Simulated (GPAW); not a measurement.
# Collinear magnetic orders of 1 ML Fe on Mo(110), 3 substrate layers with GPAW

A self-consistent run ends on one state, which hangs on the start. Several orders of 1 ML Fe on Mo(110), 3 substrate layers are started in GPAW and their energies compared.

Calculated with GPAW 26.7.0; PBE; plane waves with GPAW's PAW setups, scalar-relativistic.

This is a report of a sequence of runs, with most program output left out.

## Step 1: Set-up

The cell holds 4 atoms: 3 Mo and 1 Fe. Its edges and angles: a = 2.725 Å, b = 2.725 Å, c = 20.549 Å, α = 90.0°, β = 90.0°, γ = 109.5°. pseudomorphic film on the substrate's lattice, hard-sphere layer spacings, unrelaxed, 14 A of vacuum. Vacuum lies along c.

As a file:

```cif
data_structure
_symmetry_space_group_name_H-M 'P 1'
_symmetry_Int_Tables_number 1
_cell_length_a 2.7252
_cell_length_b 2.7252
_cell_length_c 20.5485
_cell_angle_alpha 90.000
_cell_angle_beta 90.000
_cell_angle_gamma 109.471
_cell_volume 143.88
loop_
_atom_site_label
_atom_site_type_symbol
_atom_site_fract_x
_atom_site_fract_y
_atom_site_fract_z
_atom_site_occupancy
Mo1 Mo 0.00000 0.00000 0.34066 1
Mo2 Mo 0.50000 0.50000 0.44894 1
Mo3 Mo 0.00000 0.00000 0.55723 1
Fe4 Fe 0.50000 0.50000 0.65934 1
```

## Step 2: Order 1, typed as ferro +

The parallel start comes first: it fits the smallest cell, keeps the most symmetry and shows whether parallel moments form.

Input file order1.py:

```python
import json
import numpy as np
from ase import Atoms
from ase.parallel import paropen, parprint
from gpaw import GPAW

atoms = Atoms(['Mo', 'Mo', 'Mo', 'Fe'],
    cell=[[1.573415, -2.225145, 0.0],
         [1.573415, 2.225145, 0.0],
         [0.0, 0.0, 20.5485]],
    scaled_positions=[[0.0, 0.0, 0.340657],
         [0.5, 0.5, 0.448945],
         [0.0, 0.0, 0.557232],
         [0.5, 0.5, 0.659343]],
    pbc=True,
    magmoms=[0.0, 0.0, 0.0, 2.8])
atoms.calc = GPAW(mode={'name': 'pw', 'ecut': 500},
    xc='PBE',
    kpts={'size': (14, 14, 1), 'gamma': True},
    occupations={'name': 'fermi-dirac', 'width': 0.05},
    convergence={'density': 1e-05, 'energy': 1e-05},
    maxiter=250,
    symmetry={'tolerance': 1e-4},
    txt='order1.txt')
e = atoms.get_potential_energy(force_consistent=True)
res = {'free_energy': e, 'energy_sigma0': atoms.get_potential_energy(), 'fermi_energy': atoms.calc.get_fermi_level()}
res['moments'] = atoms.get_magnetic_moments().tolist()
res['total'] = atoms.get_magnetic_moment()
parprint('site moments (muB):', np.round(res['moments'], 3))
parprint(f"total moment: {res['total']:.3f} muB")
parprint(f'free energy: {e:.6f} eV')
atoms.calc.write('order1.gpw')
with paropen('results.json', 'w') as f:
    json.dump(res, f)
```

The run is started by

```sh
OMP_NUM_THREADS=1 mpirun -n 4 gpaw python order1.py > order1.log
```

The job ended after 2.1 min (4 MPI ranks of Arm Neoverse V2, shared host; peak memory 1.1 GiB).

Spin moment in the augmentation sphere by atom:

| atom | spin moment in the augmentation sphere (μB) |
| --- | --- |
| Mo1 | 0.04 |
| Mo2 | 0.02 |
| Mo3 | -0.06 |
| Fe4 | 2.72 |

This step gave:

* magnetization: 2.824 μB
* final state: ferromagnetic

After 29 cycles the largest moment stands at 2.72 μB.

## Step 3: Order 2, typed as antiferro q=(1/2,1/2,0) +-

Another pattern of signs weighs the neighbour shells otherwise.

The cell is doubled to 8 atoms to hold this order. Its mesh is chosen so that both cells sample the same points.

Input file order2.py:

```python
import json
import numpy as np
from ase import Atoms
from ase.parallel import paropen, parprint
from gpaw import GPAW

atoms = Atoms(['Mo', 'Mo', 'Mo', 'Mo', 'Mo', 'Mo', 'Fe', 'Fe'],
    cell=[[3.14683, -4.45029, 0.0],
         [3.14683, 0.0, 0.0],
         [0.0, 0.0, 20.5485]],
    scaled_positions=[[0.0, 0.0, 0.340657],
         [0.5, 0.0, 0.340657],
         [0.0, 0.5, 0.448945],
         [0.5, 0.5, 0.448945],
         [0.0, 0.0, 0.557232],
         [0.5, 0.0, 0.557232],
         [0.0, 0.5, 0.659343],
         [0.5, 0.5, 0.659343]],
    pbc=True,
    magmoms=[0.0, 0.0, 0.0, 0.0, 0.0, 0.0, 2.8, -2.8])
atoms.calc = GPAW(mode={'name': 'pw', 'ecut': 500},
    xc='PBE',
    kpts={'size': (7, 14, 1), 'gamma': True},
    occupations={'name': 'fermi-dirac', 'width': 0.05},
    convergence={'density': 1e-05, 'energy': 1e-05},
    maxiter=250,
    symmetry={'tolerance': 1e-4},
    txt='order2.txt')
e = atoms.get_potential_energy(force_consistent=True)
res = {'free_energy': e, 'energy_sigma0': atoms.get_potential_energy(), 'fermi_energy': atoms.calc.get_fermi_level()}
res['moments'] = atoms.get_magnetic_moments().tolist()
res['total'] = atoms.get_magnetic_moment()
parprint('site moments (muB):', np.round(res['moments'], 3))
parprint(f"total moment: {res['total']:.3f} muB")
parprint(f'free energy: {e:.6f} eV')
atoms.calc.write('order2.gpw')
with paropen('results.json', 'w') as f:
    json.dump(res, f)
```

The run is started by

```sh
OMP_NUM_THREADS=1 mpirun -n 4 gpaw python order2.py > order2.log
```

The job ended after 12 min (4 MPI ranks; peak memory 2.1 GiB; 48 min of CPU time).

Spin moment in the augmentation sphere by atom:

| atom | spin moment in the augmentation sphere (μB) |
| --- | --- |
| Mo1 | -0.17 |
| Mo2 | 0.17 |
| Mo3 | 0.05 |
| Mo4 | -0.05 |
| Mo5 | -0.13 |
| Mo6 | 0.13 |
| Fe7 | 2.61 |
| Fe8 | -2.61 |

This step gave:

- magnetization: 0 μB
- final state: antiferromagnetic

It lies 162 meV a seeded atom over the first start, and its largest moment is 2.61 μB against 2.72 μB.

## Step 4: Start 3: antiferro q=(0,1/2,0) +-

An opposed order shows whether the pairs that it reverses prefer unlike signs.

This order needs a doubled cell of 8 atoms. Its mesh is chosen so that both cells sample the same points.

Input file order3.py:

```python
import json
import numpy as np
from ase import Atoms
from ase.parallel import paropen, parprint
from gpaw import GPAW

atoms = Atoms(['Mo', 'Mo', 'Mo', 'Mo', 'Mo', 'Mo', 'Fe', 'Fe'],
    cell=[[1.573415, -2.225145, 0.0],
         [3.14683, 4.45029, 0.0],
         [0.0, 0.0, 20.5485]],
    scaled_positions=[[0.0, 0.0, 0.340657],
         [0.0, 0.5, 0.340657],
         [0.5, 0.25, 0.448945],
         [0.5, 0.75, 0.448945],
         [0.0, 0.0, 0.557232],
         [0.0, 0.5, 0.557232],
         [0.5, 0.25, 0.659343],
         [0.5, 0.75, 0.659343]],
    pbc=True,
    magmoms=[0.0, 0.0, 0.0, 0.0, 0.0, 0.0, 2.8, -2.8])
atoms.calc = GPAW(mode={'name': 'pw', 'ecut': 500},
    xc='PBE',
    kpts={'size': (14, 7, 1), 'gamma': True},
    occupations={'name': 'fermi-dirac', 'width': 0.05},
    convergence={'density': 1e-05, 'energy': 1e-05},
    maxiter=250,
    symmetry={'tolerance': 1e-4},
    txt='order3.txt')
e = atoms.get_potential_energy(force_consistent=True)
res = {'free_energy': e, 'energy_sigma0': atoms.get_potential_energy(), 'fermi_energy': atoms.calc.get_fermi_level()}
res['moments'] = atoms.get_magnetic_moments().tolist()
res['total'] = atoms.get_magnetic_moment()
parprint('site moments (muB):', np.round(res['moments'], 3))
parprint(f"total moment: {res['total']:.3f} muB")
parprint(f'free energy: {e:.6f} eV')
atoms.calc.write('order3.gpw')
with paropen('results.json', 'w') as f:
    json.dump(res, f)
```

The run is started by

```sh
OMP_NUM_THREADS=1 mpirun -n 4 gpaw python order3.py > order3.log
```

It took 8.2 min on 4 MPI ranks; peak memory 2 GiB.

Spin moment in the augmentation sphere by atom:

| atom | spin moment in the augmentation sphere (μB) |
| --- | --- |
| Mo1 | 0.00 |
| Mo2 | 0.00 |
| Mo3 | -0.02 |
| Mo4 | 0.02 |
| Mo5 | 0.00 |
| Mo6 | 0.00 |
| Fe7 | 2.70 |
| Fe8 | -2.70 |

Numbers from this step:

| Item | Value |
| --- | --- |
| magnetization | 0 μB |
| final state | antiferromagnetic |

It lies 34.9 meV a seeded atom over the first start, and its largest moment is 2.70 μB against 2.72 μB.

## Step 5: Run 4 (no spin polarisation)

A run without seeds gives the energy of the state without moments.

Input file nospin.py:

```python
import json
import numpy as np
from ase import Atoms
from ase.parallel import paropen, parprint
from gpaw import GPAW

atoms = Atoms(['Mo', 'Mo', 'Mo', 'Fe'],
    cell=[[1.573415, -2.225145, 0.0],
         [1.573415, 2.225145, 0.0],
         [0.0, 0.0, 20.5485]],
    scaled_positions=[[0.0, 0.0, 0.340657],
         [0.5, 0.5, 0.448945],
         [0.0, 0.0, 0.557232],
         [0.5, 0.5, 0.659343]],
    pbc=True)
atoms.calc = GPAW(mode={'name': 'pw', 'ecut': 500},
    xc='PBE',
    kpts={'size': (14, 14, 1), 'gamma': True},
    occupations={'name': 'fermi-dirac', 'width': 0.05},
    convergence={'density': 1e-05, 'energy': 1e-05},
    maxiter=250,
    symmetry={'tolerance': 1e-4},
    txt='nospin.txt')
e = atoms.get_potential_energy(force_consistent=True)
res = {'free_energy': e, 'energy_sigma0': atoms.get_potential_energy(), 'fermi_energy': atoms.calc.get_fermi_level()}
parprint(f'free energy: {e:.6f} eV')
atoms.calc.write('nospin.gpw')
with paropen('results.json', 'w') as f:
    json.dump(res, f)
```

The run is started by

```sh
OMP_NUM_THREADS=1 mpirun -n 4 gpaw python nospin.py > nospin.log
```

Wall time 51 s (4 MPI ranks); peak memory 0.93 GiB.

Numbers from this step:

- final state: non-magnetic (no spin polarisation)

It lies 683 meV a seeded atom over the first start.

## Step 6: Energies of the orders

These are free energies at a smearing of 0.05 eV, so its entropy term is in the differences. They are divided by the number of seeded atoms, so that cells of unlike size compare. Wavevectors q in the names are fractions of the reciprocal vectors of the first run's cell.

Orders:

| start | final state | typed order kept | energy over the lowest (meV a seeded atom) | largest site moment (μB) | net moment (μB a primitive cell) | mesh matched | CPU time (s) |
| --- | --- | --- | --- | --- | --- | --- | --- |
| ferro + | ferromagnetic | yes | 0 | 2.722 | 2.824 | yes | 514.4 |
| antiferro q=(1/2,1/2,0) +- | antiferromagnetic | yes | 161.7 | 2.611 | 0 | yes | 2895 |
| antiferro q=(0,1/2,0) +- | antiferromagnetic | yes | 34.89 | 2.704 | 0 | yes | 1979 |
| no spin polarisation | non-magnetic | - | 682.7 | 0 | 0 | yes | 203.1 |

## Step 7: Outcome

- lowest state found: ferromagnetic (typed ferro +)
- largest site moment: 2.72 μB
- next state: antiferromagnetic, 34.9 meV a seeded atom higher
- energy gained by spin polarisation: 683 meV a seeded atom

What this shows: The lowest state found is ferromagnetic, reached from the start ferro +, with moments up to 2.72 μB. The next state costs 35 meV a seeded atom. Only 4 starts are shown; other collinear patterns, canted and longer-period orders are not.

[Logs and program files are shortened in this print: banners, set-up blocks, solver, clock and traceback lines can be left out without a mark of their own.]

[Logs are printed without paths, hosts, clocks, repeated set-up lines and the standing remarks that a program may print on its own settings, such as how far it seeks lower states.]

[Hosts, paths, dates, database ids (printed as entryN), source tags and the programs' standing remarks are cut or masked in the printed files.]

[Where a cell is said to come from a database of computed structures, the database is the Materials Project.]
